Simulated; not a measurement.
# Ag(100) / 1 layer Ir(100) / Ag(100): resistance against film thickness, part 2 of 2

How does the resistance across the layers grow with the film in Ag(100) / 1 layer Ir(100) / Ag(100)?

unnamed code; plane-wave DFT, PBE, PAW files; ballistic transport by layer matching (Landauer), zero bias.

So far. Step 3 (With 3 layers, film layers 3): The conductance of the junction is 5.3e14 S/m², 13 % over the 4.7e14 S/m² of the last finished run, no more than the error estimates, leads' steps apart, of 7.3 and 6.9 % together. Step 4 (With 5 layers, k-mesh 13×13×1, film layers 5): The conductance of the junction is 4.7e14 S/m², 12 % under the 5.3e14 S/m² of the last finished run, no more than the error estimates, leads' steps apart, of 6.9 and 8 % together.

## Step 5: With 7 layers, k-mesh 13×13×1, film layers 7

The stack now holds 7 film layers; the k-mesh follows the cell, and the energies span -0.27 to 0.27 eV.

System of this step: Ag(100) / 7 layers Ir(100) / Ag(100). The cell holds 15 atoms: 8 Ag and 7 Ir. Its edges and angles: a = 2.889 Å, b = 2.889 Å, c = 28.282 Å, α = 87.1°, β = 87.1°, γ = 90.0°. It derives from Ag and Ir. Regions: lead, 8 atoms (8 Ag); films, 7 atoms (7 Ir). The structure is stacked along c, and the current runs across the ab planes.

The input, input.yaml:

```yaml
crystal:
  lattice:
    - [2.8893797293, 0.0, 0.0]
    - [0.0, 2.8893797293, 0.0]
    - [1.4446898646, 1.4446898646, 28.2084653354]
  atoms:
    - { symbol: Ag, position: [0.9818928469, 0.9818928469, 0.0362143062] }
    - { symbol: Ag, position: [0.4456785408, 0.4456785408, 0.1086429185] }
    - { symbol: Ag, position: [0.9094642346, 0.9094642346, 0.1810715308] }
    - { symbol: Ag, position: [0.3732499284, 0.3732499284, 0.2535001431] }
    - { symbol: Ir, position: [0.8401223789, 0.8401223789, 0.3197552423] }
    - { symbol: Ir, position: [0.3100815859, 0.3100815859, 0.3798368282] }
    - { symbol: Ir, position: [0.780040793, 0.780040793, 0.4399184141] }
    - { symbol: Ir, position: [0.25, 0.25, 0.5] }
    - { symbol: Ir, position: [0.719959207, 0.719959207, 0.5600815859] }
    - { symbol: Ir, position: [0.1899184141, 0.1899184141, 0.6201631718] }
    - { symbol: Ir, position: [0.6598776211, 0.6598776211, 0.6802447577] }
    - { symbol: Ag, position: [0.1267500716, 0.1267500716, 0.7464998569] }
    - { symbol: Ag, position: [0.5905357654, 0.5905357654, 0.8189284692] }
    - { symbol: Ag, position: [0.0543214592, 0.0543214592, 0.8913570815] }
    - { symbol: Ag, position: [0.5181071531, 0.5181071531, 0.9637856938] }
kpoints:
  mp_grid: { grid: [13, 13, 1] }
hamiltonian:
  xc: pbe
scf:
  occupations: { method: fermi_dirac, width: 0.1 }
output:
  transmission:
    leads: [[0, 1]]
    kmesh: [26, 26]
    e_range: [-0.27, 0.27]
    de: 0.036
  write_potential: true
  write_density: true
  volumetric_format: npy
```

Run with:

```sh
> dft run input.yaml --threads 4 --pin off --max-ram 8192MiB --backend cpu --events-out ev --progress --plain --runs-dir out
```

It took 2.2 min on 4 threads of Arm Neoverse V2, shared host; peak memory 1.8 GiB; 8.3 min of CPU time.

Numbers from this step:

```yaml
free_energy: -144268.8942 eV
energy_at_zero_smearing: -144268.7174 eV
fermi_energy: 20.82 eV
step_of_the_lead_s_potential: 14.5 meV
ballistic_conductance_of_the_lead: 8.55e14 S/m²
estimated_errors_of_the_lead_s_conductance: 0, 4.6, 0.5 % (band edges, k-mesh, distance from neutral)
lead_conductance_per_cell: 0.9211 G₀
conductance_of_the_junction: 4.28e14 S/m²
junction_conductance_per_cell: 0.4607 G₀
estimated_errors_of_the_junction_s_conductance: 0.4, 0, 11.2, 15.9, 2.4 % (energy step, band edges, k-mesh, leads' steps, distance from neutral)
area_resistance_that_the_stack_adds_contact_term_taken_off_spin_by_spin: 1.169 fΩ m²
```

Per spin. Transmission, zone mean against energy, zero at the Fermi level:

```tsv
energy (eV)	transmission, zone mean
-0.270	0.316
-0.234	0.323
-0.198	0.353
-0.162	0.393
-0.126	0.417
-0.090	0.448
-0.054	0.438
-0.018	0.452
0.018	0.471
0.054	0.479
0.090	0.487
0.126	0.498
0.162	0.499
0.198	0.519
0.234	0.542
0.270	0.490
```

The conductance of the junction is 4.3e14 S/m², 9.0 % under the 4.7e14 S/m² of the last finished run, within the error estimates, leads' steps apart, of 8 and 11 %. The estimate from the leads' steps, 16 %, is larger still.

## Step 6: With 9 layers, k-mesh 13×13×1, film layers 9

The stack now holds 9 film layers; the k-mesh follows the cell, and the energies span -0.27 to 0.27 eV.

System of this step: Ag(100) / 9 layers Ir(100) / Ag(100). The cell holds 17 atoms: 8 Ag and 9 Ir. Cell: a = 2.889 Å, b = 2.889 Å, c = 31.664 Å, α = 87.4°, β = 87.4°, γ = 90.0°. It derives from Ag and Ir. Regions: lead, 8 atoms (8 Ag); films, 9 atoms (9 Ir). The structure is stacked along c, and the current runs across the ab planes.

The input, input.yaml:

```yaml
crystal:
  lattice:
    - [2.8893797293, 0.0, 0.0]
    - [0.0, 2.8893797293, 0.0]
    - [1.4446898646, 1.4446898646, 31.5980840026]
  atoms:
    - { symbol: Ag, position: [0.9838352541, 0.9838352541, 0.0323294919] }
    - { symbol: Ag, position: [0.4515057622, 0.4515057622, 0.0969884756] }
    - { symbol: Ag, position: [0.9191762703, 0.9191762703, 0.1616474594] }
    - { symbol: Ag, position: [0.3868467784, 0.3868467784, 0.2263064431] }
    - { symbol: Ir, position: [0.8572729178, 0.8572729178, 0.2854541644] }
    - { symbol: Ir, position: [0.3304546883, 0.3304546883, 0.3390906233] }
    - { symbol: Ir, position: [0.8036364589, 0.8036364589, 0.3927270822] }
    - { symbol: Ir, position: [0.2768182294, 0.2768182294, 0.4463635411] }
    - { symbol: Ir, position: [0.75, 0.75, 0.5] }
    - { symbol: Ir, position: [0.2231817706, 0.2231817706, 0.5536364589] }
    - { symbol: Ir, position: [0.6963635411, 0.6963635411, 0.6072729178] }
    - { symbol: Ir, position: [0.1695453117, 0.1695453117, 0.6609093767] }
    - { symbol: Ir, position: [0.6427270822, 0.6427270822, 0.7145458356] }
    - { symbol: Ag, position: [0.1131532216, 0.1131532216, 0.7736935569] }
    - { symbol: Ag, position: [0.5808237297, 0.5808237297, 0.8383525406] }
    - { symbol: Ag, position: [0.0484942378, 0.0484942378, 0.9030115244] }
    - { symbol: Ag, position: [0.5161647459, 0.5161647459, 0.9676705081] }
kpoints:
  mp_grid: { grid: [13, 13, 1] }
hamiltonian:
  xc: pbe
scf:
  occupations: { method: fermi_dirac, width: 0.1 }
output:
  transmission:
    leads: [[0, 1]]
    kmesh: [26, 26]
    e_range: [-0.27, 0.27]
    de: 0.036
  write_potential: true
  write_density: true
  volumetric_format: npy
```

Elapsed: 2.8 min, on 4 threads; peak memory 2.1 GiB.

This step gave:

```yaml
free_energy: -168138.8684 eV
energy_at_zero_smearing: -168138.6479 eV
fermi_energy: 21.35 eV
step_of_the_lead_s_potential: 14.3 meV
ballistic_conductance_of_the_lead: 8.56e14 S/m²
estimated_errors_of_the_lead_s_conductance: 0, 4.6, 0.6 % (band edges, k-mesh, distance from neutral)
lead_conductance_per_cell: 0.9220 G₀
conductance_of_the_junction: 4.11e14 S/m²
junction_conductance_per_cell: 0.4426 G₀
estimated_errors_of_the_junction_s_conductance: 0.1, 0, 10.6, 15.8, 4.8 % (energy step, band edges, k-mesh, leads' steps, distance from neutral)
area_resistance_that_the_stack_adds_contact_term_taken_off_spin_by_spin: 1.266 fΩ m²
```

Per spin. The transmission, zone mean by energy, zero at the Fermi level:

```tsv
energy (eV)	transmission, zone mean
-0.270	0.368
-0.234	0.352
-0.198	0.366
-0.162	0.385
-0.126	0.366
-0.090	0.378
-0.054	0.423
-0.018	0.438
0.018	0.451
0.054	0.471
0.090	0.473
0.126	0.432
0.162	0.436
0.198	0.441
0.234	0.483
0.270	0.470
```

The conductance of the junction is 4.1e14 S/m², 3.9 % under the 4.3e14 S/m² of the last finished run, within the error estimates, leads' steps apart, of 11 and 11 %. The estimate from the leads' steps, 16 %, is larger still.

## Step 7: The ladder

Times are for 4 threads of Arm Neoverse V2, shared host. Results by setting:

```tsv
no.	film layers	area resistance that the stack adds (contact term taken off, spin by spin) (fΩ m²)	conductance of the junction (S/m²)	time	memory (GiB)
1	1	0.9468	4.73e14	2.9 min	1.2
2	3	0.7075	5.33e14	96 s	1.6
3	5	0.9604	4.70e14	1.7 min	1.4
4	7	1.169	4.28e14	2.2 min	1.8
5	9	1.266	4.11e14	2.8 min	2.1
```

## Step 8: With 3 layers

The same run once more with an input made wrong on purpose.

This step: plane-wave DFT, PBE, PAW files; ballistic transport by layer matching (Landauer), zero bias; changed: scf.mixing = {"algorithm": "broyden", "beta": 1.0, "ndim": 1, "preconditioner": "none"}, scf.max_iter = 50.

System of this step: Ag(100) / 3 layers Ir(100) / Ag(100). The cell holds 11 atoms: 8 Ag and 3 Ir. Its edges and angles: a = 2.889 Å, b = 2.889 Å, c = 21.526 Å, α = 86.2°, β = 86.2°, γ = 90.0°. It derives from Ag and Ir. Regions: lead, 8 atoms (8 Ag); films, 3 atoms (3 Ir). The structure is stacked along c, and the current runs across the ab planes.

The input, input.yaml:

```yaml
crystal:
  lattice:
    - [2.8893797293, 0.0, 0.0]
    - [0.0, 2.8893797293, 0.0]
    - [1.4446898646, 1.4446898646, 21.4292280009]
  atoms:
    - { symbol: Ag, position: [0.9761645637, 0.9761645637, 0.0476708727] }
    - { symbol: Ag, position: [0.428493691, 0.428493691, 0.1430126181] }
    - { symbol: Ag, position: [0.8808228183, 0.8808228183, 0.2383543635] }
    - { symbol: Ag, position: [0.3331519456, 0.3331519456, 0.3336961089] }
    - { symbol: Ir, position: [0.7895443395, 0.7895443395, 0.420911321] }
    - { symbol: Ir, position: [0.25, 0.25, 0.5] }
    - { symbol: Ir, position: [0.7104556605, 0.7104556605, 0.579088679] }
    - { symbol: Ag, position: [0.1668480544, 0.1668480544, 0.6663038911] }
    - { symbol: Ag, position: [0.6191771817, 0.6191771817, 0.7616456365] }
    - { symbol: Ag, position: [0.071506309, 0.071506309, 0.8569873819] }
    - { symbol: Ag, position: [0.5238354363, 0.5238354363, 0.9523291273] }
kpoints:
  mp_grid: { grid: [13, 13, 2] }
hamiltonian:
  xc: pbe
scf:
  occupations: { method: fermi_dirac, width: 0.1 }
  mixing: { algorithm: broyden, beta: 1.0, ndim: 1, preconditioner: none }
  max_iter: 50
output:
  transmission:
    leads: [[0, 1]]
    kmesh: [26, 26]
    e_range: [-0.27, 0.27]
    de: 0.036
  write_potential: true
  write_density: true
  volumetric_format: npy
```

It took 10 min on 4 threads; peak memory 1.6 GiB.

Residual by cycle:

cycle, log10 residual and a bar from the least value:
```
        1        1.5 
        2        5.1 #######################
        4        4.7 #####################
        5        4.8 #####################
        6        5.9 ############################
        7        5.4 #########################
        9        5.6 ###########################
       10        6.1 ##############################
       11        5.6 ##########################
       12        6.1 ##############################
       14        5.5 ##########################
       15        6.0 #############################
```

The run was cut off at its time limit.

After 15 cycles the residual stands at 9.4e5.

The fault put into the input: mixing far too strong (scf.mixing).

## Step 9: Summary of results

| Item | Value |
| --- | --- |
| area resistance, 1 layer | 0.947 fΩ m² |
| area resistance, 3 layers | 0.708 fΩ m² |
| area resistance, 5 layers | 0.960 fΩ m² |
| area resistance, 7 layers | 1.17 fΩ m² |
| area resistance, 9 layers | 1.27 fΩ m² |

The stack adds 0.95 fΩ m² with 1 layer and 1.3 fΩ m² with 9. From 3 to 9 layers it grows by 79 %, though no single step exceeds the two runs' error estimates together; nothing scatters inside a perfect film, so this is no ohmic growth. Atoms sit on ideal sites and aren't relaxed. Spin-orbit coupling is left out, which matters for Ir. The program's error estimates for the conductances, leads' steps apart, run from 6.9 to 11 %. Ir(100) is stretched by 6.4 % in plane to fit Ag(100).

[Logs are printed without paths, hosts, clocks, repeated set-up lines and the standing remarks that a program may print on its own settings, such as how far it seeks lower states.]

[Hosts, paths, dates, database ids (printed as entryN), source tags and the programs' standing remarks are cut or masked in the printed files.]
